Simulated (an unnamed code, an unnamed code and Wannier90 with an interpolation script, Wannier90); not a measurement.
**Settings in Wannier-interpolated G0W0: BaTiO3 (P4mm)**

Wanted: errors and cost of interpolated bands of BaTiO3 (P4mm) under coarser or faulty settings.

Calculated with Wannier90 4.0.3; maximally localised Wannier functions from the overlaps of LDA states (plane waves, PAW).

The database entry behind the starting cell differs from later determinations by our own check (c/a about 0.6 % short), so it need not match the best structure at ambient conditions.

## 1. The starting structure

Symmetry: P4mm, No. 99, tetragonal system. The conventional cell has a = 4.000 Å, b = 4.000 Å, c = 4.018 Å, α = 90.00°, β = 90.00°, γ = 90.00°. Ba has 12 O at 2.79 to 2.88 Å nearest. Nearest to Ti lie 6 O at 1.89 to 2.13 Å. Nearest to O lie 2 Ti at 1.89 to 2.13 Å and 4 Ba at 2.83 Å. O has 2 Ti at 2.00 Å and 4 Ba at 2.79 to 2.88 Å nearest. Farther neighbours and most contacts between anions are not listed.

The cell and positions come from the Crystallography Open Database and are kept as given unless a step says otherwise. Spin-orbit coupling is left out unless a step names it.

## 2. Wannier model on 8×8×8, by Wannier90

Localised functions give a small Hamiltonian that interpolates between mesh points at no cost.

w.win reads:

```
num_iter = 1200
conv_tol = 1.0e-8
conv_window = 5
dis_num_iter = 4000
dis_conv_tol = 1.0e-8
dis_mix_ratio = 0.7
write_hr = true
use_ws_distance = false
num_print_cycles = 50
! dft wannier90 interface
! projections by site (counted from 0) and shell: 2 2P, 3 2P, 4 2P, 1 3D
! states of the run's bands (counted from 1): 1-31
num_bands = 31
num_wann  = 14
dis_win_min = 5.26
dis_win_max = 18.61
dis_froz_min = 5.26
dis_froz_max = 14.06
guiding_centres = true

begin unit_cell_cart
Ang
                   3.9998                      0.0                      0.0
                      0.0                   3.9998                      0.0
                      0.0                      0.0                    4.018
end unit_cell_cart

begin atoms_frac
Ba                       0.0                      0.0                      0.0
Ti                       0.5                      0.5                     0.49
O                        0.5                      0.5                    0.019
O                        0.5                      0.0                    0.517
O                        0.0                      0.5                    0.517
end atoms_frac

mp_grid = 8 8 8

[... the mesh's points ...]
```

Launch:

```sh
$ OMP_NUM_THREADS=1 mpirun -n 8 wannier90.x w > wannier90.x.log
```

Numbers of over 12 decimals in the logs are rounded to 6 here.

The program printed:

```text
TEM
                                    ------

                              Lattice Vectors (Ang)
                    a_1     3.999800   0.000000   0.000000
                    a_2     0.000000   3.999800   0.000000
                    a_3     0.000000   0.000000   4.018000

                   Unit Cell Volume:      64.28157  (Ang^3)

                        Reciprocal-Space Vectors (Ang^-1)
                    b_1     1.570875   0.000000   0.000000
                    b_2     0.000000   1.570875   0.000000
                    b_3     0.000000   0.000000   1.563759

 *----------------------------------------------------------------------------*
 |   Site       Fractional Coordinate          Cartesian Coordinate (Ang)     |
 +----------------------------------------------------------------------------+
 | ba   1   0.00000   0.00000   0.00000   |    0.00000   0.00000   0.00000    |
 | ti   1   0.50000   0.50000   0.49000   |    1.99990   1.99990   1.96882    |
 | o    1   0.50000   0.50000   0.01900   |    1.99990   1.99990   0.07634    |
 | o    2   0.50000   0.00000   0.51700   |    1.99990   0.00000   2.07731    |
 | o    3   0.00000   0.50000   0.51700   |    0.00000   1.99990   2.07731    |
 *----------------------------------------------------------------------------*
                                ------------
                                K-POINT GRID
                                ------------

             Grid size =  8 x  8 x  8      Total points =  512

 *---------------------------------- MAIN ------------------------------------*
 |  Number of Wannier Functions               :                14             |
 |  Number of Objective Wannier Functions     :                14             |
 |  Number of input Bloch states              :                31             |
 |  Output verbosity (1=low, 5=high)          :                 1             |
 |  Timing Level (1=low, 5=high)              :                 1             |
 |  Optimisation (0=memory, 3=speed)          :                 3             |
 |  Length Unit                               :               Ang             |
 |  Post-processing setup (write *.nnkp)      :                 F             |
 |  Using Gamma-only branch of algorithms     :                 F             |
 *----------------------------------------------------------------------------*
 *------------------------------- WANNIERISE ---------------------------------*
 |  Total number of iterations                :              1200             |
 |  Number of CG steps before reset           :                 5             |
 |  Trial step length for line search         :             2.000             |
 |  Convergence tolerence                     :         0.100E-07             |
 |  Convergence window                        :                 5             |
[...]
------------------------------------------------------------------------------
 Initial State
  WF centre and spread    1  (  1.999900,  1.999900,  0.055420 )     0.85176038
  WF centre and spread    2  (  1.999900,  1.999900,  0.073602 )     1.34747675
  WF centre and spread    3  (  1.999900,  1.999900,  0.073602 )     1.34747675
[...]
Sum of centres and spreads ( 21.998900, 21.998900, 22.569651 )    15.22946381

      0     0.152E+02     0.0000000000       15.2294638130       0.52  <-- CONV
        O_D=      0.0015101 O_OD=      0.4940261 O_TOT=     15.2294638 <-- SPRD
 ------------------------------------------------------------------------------
 Cycle:      1
[...]
Sum of centres and spreads ( 21.998900, 21.998900, 22.569660 )    15.17194164

      1    -0.575E-01     0.1112022522       15.1719416360       0.54  <-- CONV
        O_D=      0.0014411 O_OD=      0.4365730 O_TOT=     15.1719416 <-- SPRD
 Delta: O_D= -0.6903962E-04 O_OD= -0.5745314E-01 O_TOT= -0.5752218E-01 <-- DLTA
 ------------------------------------------------------------------------------
 Cycle:     50
[...]
Sum of centres and spreads ( 21.998900, 21.998900, 22.569795 )    15.03964257

     50    -0.434E-08     0.0000478524       15.0396425719       1.17  <-- CONV
        O_D=      0.0006599 O_OD=      0.3050552 O_TOT=     15.0396426 <-- SPRD
 Delta: O_D= -0.1656816E-08 O_OD= -0.2683768E-08 O_TOT= -0.4340583E-08 <-- DLTA
 ------------------------------------------------------------------------------

             <<<     Delta < 1.000E-08  over  5 iterations     >>>
             <<< Wannierisation convergence criteria satisfied >>>

 Final State
[...]
WF centre and spread   13  (  1.999900,  1.999900,  1.969234 )     0.74085592
  WF centre and spread   14  (  1.999900,  1.999900,  1.962120 )     1.01392487
  Sum of centres and spreads ( 21.998900, 21.998900, 22.569795 )    15.03964257

         Spreads (Ang^2)       Omega I      =    14.733927534
        ================       Omega D      =     0.000659879
                               Omega OD     =     0.305055155
    Final Spread (Ang^2)       Omega Total  =    15.039642567
 ------------------------------------------------------------------------------

 Writing checkpoint file w.chk... done

 *---------------------------------------------------------------------------*
 |                               PLOTTING                                    |
 *---------------------------------------------------------------------------*

 All done: wannier90 exiting
```

This step gave:

```
gauge-invariant spread     : 14.73 Å²
diagonal spread            : 6.60e-4 Å²
off-diagonal spread        : 0.3051 Å²
total spread               : 15.04 Å²
disentanglement steps      : 73
r.m.s. interpolation error : 1.15e-4 eV
r.m.s. error near the gap  : 1.14e-4 eV
```

Near the gap the model misses directly solved bands by 0.1 meV r.m.s. and by 1 meV at most in the window tested. This tests the starting bands, not the corrections carried with them.

## 3. Wannier model on 8×8×8, by the program's own minimiser

This step: maximally localised Wannier functions, LDA, plane waves, PAW.

input.yaml reads:

```yaml
crystal:
  lattice:
    - [3.9998, 0.0, 0.0]
    - [0.0, 3.9998, 0.0]
    - [0.0, 0.0, 4.018]
  atoms:
    - { symbol: Ba, position: [0.0, 0.0, 0.0] }
    - { symbol: Ti, position: [0.5, 0.5, 0.49] }
    - { symbol: O, position: [0.5, 0.5, 0.019] }
    - { symbol: O, position: [0.5, 0.0, 0.517] }
    - { symbol: O, position: [0.0, 0.5, 0.517] }
kpoints:
  mp_grid: { grid: [4, 4, 4] }
hamiltonian:
  xc: lda
scf:
  occupations: { method: fixed }
  n_extra_bands: 34
output:
  wannier:
    kmesh: [8, 8, 8]
    projections: [{ species: O, l: p, shell: 2 }, { species: Ti, l: d, shell: 3 }]
    minimise: true
    write_hr: true
    seedname: w
    conv_tol: 1.0e-06
    max_iter: 20000
    stability_check: false
    disentanglement:
      window: [5.26, 18.61]
      frozen_window: [5.26, 14.06]
      conv_tol: 1.0e-08
```

Launch:

```sh
$ dft run input.yaml --threads 8 --pin off --max-ram 18432MiB --backend cpu --events-out ev --progress --plain --runs-dir out
```

The program printed:

```text
scf.n_extra_bands = 34 over 20 filled bands (N_el = 40.0): the run solves 54 bands
Engine: dft, aarch64-unknown-linux-gnu
Pseudopotentials: kind: paw
Pseudopotential: Ba, paw, valence charge 10, recommended cutoff 420 eV (normal), Ba.paw
Pseudopotential: Ti, paw, valence charge 12, recommended cutoff 420 eV (normal), Ti.paw
Pseudopotential: O, paw, valence charge 6, recommended cutoff 420 eV (normal), O.paw
Functional definition: SPW92
  exchange = slater_x
  correlation = pw_c
Crystal: 5 atoms, lattice volume = 64.282 Å³
Basis set: ecut = 420 eV, 1237 PW (Γ)
Bands: 54, of which v1, the nominal top of the filled ones, is band 20 counted from 1 (19 counted from 0)
Symmetry: 8 space group operations
Space group: P4mm (ITA 99), of the structure as read, at distance tolerance 4.0e-5 Å
k-points: 18 of 64 (time reversal used)
Non-local potential: Ba, projectors of the file, l = 0: 3, l = 1: 2, l = 2: 2, l = 3: 2
Non-local potential: Ti, projectors of the file, l = 0: 3, l = 1: 2, l = 2: 3, l = 3: 1
Non-local potential: O, projectors of the file, l = 0: 2, l = 1: 2, l = 2: 1
PAW form: soft (Blöchl's): semilocal exchange-correlation on the pseudo side does not see the compensation charge
PAW frozen core: Ba, regenerated for the run's functional, and the local potential with it (the file was generated under x = pbe(κ = 0.804, μ = 0.219515), c = pbe(β = 0.066725))
PAW frozen core: Ti, regenerated for the run's functional, and the local potential with it (the file was generated under x = pbe(κ = 0.804, μ = 0.219515), c = pbe(β = 0.066725))
[...]
SCF 1 converged in 8 iterations: F = -9904.402547 eV  dr2 = 1.78e-8
[...]
NSCF: frozen V_eff on 78 k-points
the Wannier pass solved 78 of the 512 points of its mesh, and has the states at the others by symmetry: states obtained by the crystal's operations at points that were solved too leave a residual of 3.52e-13 eV (read by the count's bands and the next), within 6.67e-6 eV
SCF converged after 8 iterations
Free energy (F): -9904.402547 eV
Harris-Foulkes:  -9904.402547 eV  (|F-HF|=1.14e-8)
Internal energy: -9904.402547 eV  (E = F + TS)
E sigma→0 (E₀):  -9904.402547 eV
Fermi energy:    9.920806 eV
--- Per-component energies (eV) ---
  E_band       = -151.414504
  E_kinetic    = 964.570733
  E_local      = -2105.725629  (includes V_loc(G=0)·N_el)
  E_nonlocal   = 215.985944
  E_hartree    = 815.574975
  E_xc         = -484.747807
  E_vxc        = -541.977024  (∫ρ·V_xc dr)
  E_paw        = -6494.589575  (= ΣΔE_a)
  E_vpaw       = -315.424062  (= ΣTr[D̂ρ^β])
  E_aug_tail   = 0.007520  (compensation charges beyond the density's cutoff)
  E_ewald      = -2816.377938
  E_core_change = 0.899230  (= ΣΔE_core)
  E_smearing   = -0.000000  (= −TS)
  E_closure    = 0.000000  (closes the sum)
  Σ components = -9904.402547   (vs F -9904.402547, Δ=0.00e0)
--- Band table (eV; the first three rows and the last of 18) ---
  k-point 0: bands = [... 16 lower, 8.7491, 9.6623, 9.6682, 9.6682, 11.6612, 11.8810, 11.8810, 13.9760, ... 30 higher]
  k-point 1: bands = [... 16 lower, 8.3298, 8.6652, 9.4408, 9.4408, 11.7254, 12.7360, 12.7360, 13.9750, ... 30 higher]
  k-point 2: bands = [... 16 lower, 7.9783, 7.9837, 9.2492, 9.2492, 11.7922, 13.4748, 13.4748, 13.9761, ... 30 higher]
  k-point 17: bands = [... 16 lower, 7.5547, 9.8388, 9.8388, 9.9208, 14.0992, 14.1000, 14.1000, 16.5059, ... 30 higher]
Wannier search: line search 1 of at most 20000: gauge-dependent spread (as the search counts it) 0.4380019 Å², largest recent change 5.8e-2 Å² against conv_tol 1.0e-6 Å², 0 stops escaped
```

Wall time 6.5 s (8 threads); peak memory 0.94 GiB.

Numbers from this step:

```yaml
gauge_invariant_spread: 14.73 Å²
diagonal_spread: 6.60e-4 Å²
off_diagonal_spread: 0.3050 Å²
total_spread: 15.04 Å²
least_projectability: 0.6572
localisation_steps: 37
disentanglement_steps: 96
r_m_s_interpolation_error: 1.14e-4 eV
r_m_s_error_near_the_gap: 1.14e-4 eV
```

Near the gap the model misses directly solved bands by 0.1 meV r.m.s. and by 1 meV at most in the window tested. This tests the starting bands, not the corrections carried with them.

Frozen up to 4.14 eV; above it the model need not follow the bands. The electronic bands at the labelled points (eV, zero at the valence-band top; v1 is the highest filled band, c1 the lowest empty one):

```
    point     v4     v3     v2     v1    c1    c2    c3    c4
        Γ  -1.17  -0.26  -0.25  -0.25  1.74  1.96  1.96  4.06
  halfway  -1.55  -1.22  -0.64  -0.54  2.01  2.71  2.73  4.12
        X  -1.84  -1.74  -0.91  -0.80  2.07  3.49  3.53  4.11
  halfway  -1.48  -1.44  -1.05  -0.48  2.77  3.54  3.63  4.69
        M  -1.74  -0.93  -0.93  -0.05  3.55  3.55  3.94  4.79
  halfway  -1.71  -1.10  -0.89  -0.47  2.65  2.84  3.07  4.64
        Γ  -1.17  -0.26  -0.25  -0.25  1.74  1.96  1.96  4.06
  halfway  -1.59  -1.26  -0.48  -0.48  1.80  2.82  2.82  4.05
        Z  -1.94  -1.94  -0.67  -0.67  1.87  3.55  3.55  4.06
  halfway  -1.40  -1.27  -1.08  -0.56  2.77  3.56  3.63  4.72
        R  -1.71  -0.87  -0.85  -0.13  3.52  3.58  3.93  4.93
  halfway  -2.46  -0.56  -0.51  -0.10  3.82  3.83  4.05  6.43
        A  -2.37  -0.08  -0.08   0.00  4.18  4.18  4.18  7.58
  halfway  -2.15  -0.88  -0.64  -0.57  3.27  3.71  3.75  5.96
        Z  -1.94  -1.94  -0.67  -0.67  1.87  3.55  3.55  4.06
jump to X  -1.84  -1.74  -0.91  -0.80  2.07  3.49  3.53  4.11
  halfway  -1.38  -1.38  -1.14  -0.55  2.87  3.51  3.64  4.74
        R  -1.71  -0.87  -0.85  -0.13  3.52  3.58  3.93  4.93
jump to M  -1.74  -0.93  -0.93  -0.05  3.55  3.55  3.94  4.79
  halfway  -2.49  -0.60  -0.60  -0.02  3.84  3.84  4.06  6.29
        A  -2.37  -0.08  -0.08   0.00  4.18  4.18  4.18  7.58
```

The same for Kohn-Sham, solved directly:

```
point     v4     v3     v2     v1    c1    c2    c3    c4
    Γ  -1.17  -0.26  -0.25  -0.25  1.74  1.96  1.96  4.06
    X  -1.84  -1.74  -0.91  -0.80  2.07  3.49  3.53  4.11
    M  -1.74  -0.93  -0.93  -0.05  3.55  3.55  3.94  4.76
    Γ  -1.17  -0.26  -0.25  -0.25  1.74  1.96  1.96  4.06
    Z  -1.94  -1.94  -0.67  -0.67  1.87  3.55  3.55  4.06
    R  -1.71  -0.87  -0.85  -0.13  3.52  3.58  3.93  4.89
    A  -2.37  -0.08  -0.08   0.00  4.18  4.18  4.18  6.59
    Z  -1.94  -1.94  -0.67  -0.67  1.87  3.55  3.55  4.06
    X  -1.84  -1.74  -0.91  -0.80  2.07  3.49  3.53  4.11
    R  -1.71  -0.87  -0.85  -0.13  3.52  3.58  3.93  4.89
    M  -1.74  -0.93  -0.93  -0.05  3.55  3.55  3.94  4.76
    A  -2.37  -0.08  -0.08   0.00  4.18  4.18  4.18  6.59
```

[end of part 1 of 2]

[Paths, hosts, dates, memory and timing lines, banners, echoed tables and standing remarks are left out of the program output.]

[Logs are printed without paths, hosts, clocks, repeated set-up lines and the standing remarks that a program may print on its own settings, such as how far it seeks lower states.]

[Runs of the session that timed out or met a known fault of the program may be left out.]

[Hosts, paths, dates, database ids (printed as entryN), source tags and the programs' standing remarks are cut or masked in the printed files.]
